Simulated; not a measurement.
# Ca(100): dipole of the cell against applied field, fitted and tested on a withheld row

System: Ca(100), 6 Ca in the cell. Cell as run: a = 3.946, b = 3.946, c = 31.950 Å, angles 90.0, 90.0, 90.0°, 6 atoms. From the study “How Ca(100) screens a field”.

Method: plane-wave DFT, PBE, built-in PAW; screening of a field by a metal slab. The program's warnings: xc potential rough in thin density. The atoms are held at bulk positions with the tabulated experimental lattice constant.

The table, with one value held back:

```
applied field (V/Å)  dipole of the cell (e·Å)
               -0.1                   -0.1629
              -0.03                         ?
                  0                    0.0000
               0.03                    0.0488
                0.1                    0.1629
               0.15                    0.2444
```

**Question.** Fit the rows given and predict the dipole of the cell at applied field = -0.03 V/Å.

**Law.** In a weak field the induced dipole is proportional to the field, so the points should lie on a straight line whose intercept is the permanent dipole. In symbols, p = c0 + c1 F, with dipole of the cell in e·Å.

**Fit.** Least squares on 5 rows: the means are 0.036 for F and 0.05864 for the value; the sums about the means are Sxx = 0.03692 and Sxy = 0.0601488. So c1 = Sxy/Sxx = 1.62917 and c0 = 0.05864 − c1 × 0.036 = -9.9675e-6.

```
applied field (V/Å)  computed       fit  computed − fit
               -0.1   -0.1629  -0.16293         0.00003
                  0    0.0000  -0.00001         0.00001
               0.03    0.0488   0.04887        -0.00007
                0.1    0.1629   0.16291        -0.00001
               0.15    0.2444   0.24437         0.00003
```

The slope, 1.63 e Å²/V, is the response of the cell; times 14.40 eV Å it is a polarisability volume α of 23.5 Å³. Over the cell's area of 15.57 Å², 4πα/A = 18.9 Å, which in a slab model is d (1 − 1/ε).

**Prediction.** At applied field = -0.03 V/Å the law predicts -0.04889 e·Å. The computed value is -0.0488 e·Å, 0.00009 above the prediction. The row lies between fitted rows, so this is an interpolation. The miss is 2.4 times the rms residual of the fit, 0.00004.

Measured cost of this study's runs, whether or not they are used above (SCF, PBE, Ca, 6 atoms, k-mesh 14×14×1, cutoff 420 eV): 6 runs, 49 to 61 s each, on 2 threads of Arm Neoverse V2, shared host.

[Logs are printed without paths, hosts, clocks, repeated set-up lines and the standing remarks that a program may print on its own settings, such as how far it seeks lower states.]

[Hosts, paths, dates, database ids (printed as entryN), source tags and the programs' standing remarks are cut or masked in the printed files.]

[Maps of the electrostatic potential energy from the program leave out the sawtooth potential of an applied field or a dipole correction, so their vacuum need not be flat; planar profiles and work functions include it.]
